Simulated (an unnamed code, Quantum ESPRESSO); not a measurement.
# Where does added charge sit? 9 metal surfaces against an electrode

A charged slab and an electrode form a capacitor. How far does its effective gap ε₀/C fall short of the distance from the top atoms?

**Method.** Quantum ESPRESSO 7.5, ESM with bc3: vacuum below, a metal electrode at the cell's upper end. Ions are fixed where the unnamed code (PAW) or pw.x relaxed them, under PBE, with D3(BJ) for stacks. Runs without a † are unpolarised. C comes from the runs at the smallest and the largest positive charge, about 1.5 and 6×10¹³ e per cm² of the starting cell (electrons removed).

What came out:

| system | level | top atoms to electrode (Å) | C (µF/cm²) | ε₀/C (Å) | shortfall (Å) | shift of the far face's level (eV) |
| --- | --- | --- | --- | --- | --- | --- |
| Hf(0001), 4 layers + H on top | PBE, GBRV ultrasoft | 5.06 | 1.84 | 4.81 | 0.25 | −0.01 |
| Be(0001), 4 layers + F on fcc | PBE, GBRV ultrasoft | 4.88 | 1.90 | 4.65 | 0.22 | 0.00 |
| Zn(0001), 4 layers + F on fcc | PBE, GBRV ultrasoft | 6.92 | 1.32 | 6.69 | 0.22 | −0.01 |
| Y(0001), 4 layers + F on fcc | PBE, GBRV ultrasoft | 7.06 | 1.29 | 6.85 | 0.21 | +0.01 |
| Sc(0001), 4 layers + F on fcc | PBE, GBRV ultrasoft | 6.07 | 1.50 | 5.91 | 0.16 | 0.00 |
| Ta(110), 4 layers + F on longbridge | PBE, GBRV ultrasoft | 7.04 | 1.28 | 6.90 | 0.15 | 0.00 |
| Pb(111), 4 layers + F on fcc | PBE, GBRV ultrasoft | 5.48 | 1.66 | 5.34 | 0.14 | +0.01 |
| Hf(0001), 4 layers + F on fcc | PBE, GBRV ultrasoft | 7.03 | 1.28 | 6.93 | 0.10 | −0.01 |
| K(110), 4 layers + Cl on longbridge | PBE, GBRV ultrasoft | 5.82 | 1.48 | 6.00 | −0.17 | −0.01 |

What this shows: The shortfall runs from 0.25 Å (Hf(0001), 4 layers + H on top) to −0.17 Å (K(110), 4 layers + Cl on longbridge). On 9 of 9 the far face's level moves by under 0.08 eV: these screen like a metal, and the shortfall is the height of the image plane over the top atoms. 1 shortfalls are clearly negative: the added holes sit below the top atoms, or the sheet's own states take much of the voltage. By hand, for the first row: C = (0.0532 − 0.0133) e / (8.868 Å² × 3.916 V) × 1602 = 1.84 µF/cm², and 8.854/1.84 = 4.81 Å.

**Limits.** C was taken on the side of removed electrons; at zero charge the shortfall can differ. Slabs are four or five layers thick. Rows were grouped by the size of the shortfall. Of 226 systems run, those whose charged runs converged are listed in this or a sister table.

Measured cost of this study's runs, whether or not they are used above (PBE, 5 atoms), on shared hosts:

| program | run | formula | k-mesh | cutoff | hardware | runs | wall time |
| --- | --- | --- | --- | --- | --- | --- | --- |
| unnamed code | relaxation of atoms | Hf4H | 12×12×1 | 420 eV | 4 threads of Intel Xeon Platinum 8488C (Sapphire Rapids) | 1 | 22 s |
| unnamed code | relaxation of atoms | Be4F | 12×12×1 | 420 eV | 2 threads of Arm Neoverse V1 | 1 | 6.3 s |
| unnamed code | relaxation of atoms | Zn4F; Hf4F | 12×12×1 | 420 eV | 4 threads of Arm Neoverse V1 | 2 | 25 to 41 s each |
| unnamed code | relaxation of atoms | Y4F | 6×6×1 | 420 eV | 2 threads of Arm Neoverse V2 | 1 | 10 s |
| unnamed code | relaxation of atoms | various | 6×6×1 to 12×12×1 | 420 eV | 4 threads of Arm Neoverse V2 | 4 | 9.1 to 39 s each |
